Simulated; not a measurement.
**Mn3PtC: relaxing a made-up structure**

Symmetry: Pm-3m, No. 221, cubic system. The conventional cell has a = 3.927 Å, b = 3.927 Å, c = 3.927 Å, α = 90.00°, β = 90.00°, γ = 90.00°. Nearest to Pt lie 12 Mn at 2.78 Å. Mn has 2 C at 1.96 Å and 8 Mn at 2.78 Å and 4 Pt at 2.78 Å nearest. Nearest to C lie 6 Mn at 1.96 Å. Farther neighbours are not listed.

| Item | Value |
| --- | --- |
| method | DFT, PBE, plane-wave PAW, files of the set soft_1, scalar-relativistic, ferromagnetic start, cell and ions relaxed at zero pressure; PAW set soft_1 (and 1 further level or step) |
| program | unnamed code |
| settings of one run | cutoff 420 eV, 7×7×7 k-mesh, Fermi-Dirac occupations, smearing width 0.05 eV, collinear spin, PAW set soft 1, starting moments 0 4 4 4 0 μB |
| cost | 2 runs, 27 s in all on 4 threads of Intel Xeon Platinum 8259CL at 2.50GHz (Skylake/Cascade Lake), shared host (the runs of this entry) |
| notes | The run is spin-polarised, with a total moment of 8.61 μB a cell (absolute 9.36). Bands cross the Fermi level, so it is a metal or semimetal at this level. Spin-orbit coupling is left out, which can matter for elements this heavy. |
| space group, relaxed | Pm-3m |
| conventional cell | a = 3.927, b = 3.927, c = 3.927 Å; α = 90.0°, β = 90.0°, γ = 90.0° |
| volume per atom | 12.11 Å³ (guess 12.41) |
| total moment | 8.61 μB in the cell of 5 atoms |

Mn3PtC relaxes to Pm-3m with a = 3.927, b = 3.927 and c = 3.927 Å. The guessed volume was 2 % too large.

[Hosts, paths, dates, database ids (printed as entryN), source tags and the programs' standing remarks are cut or masked in the printed files.]
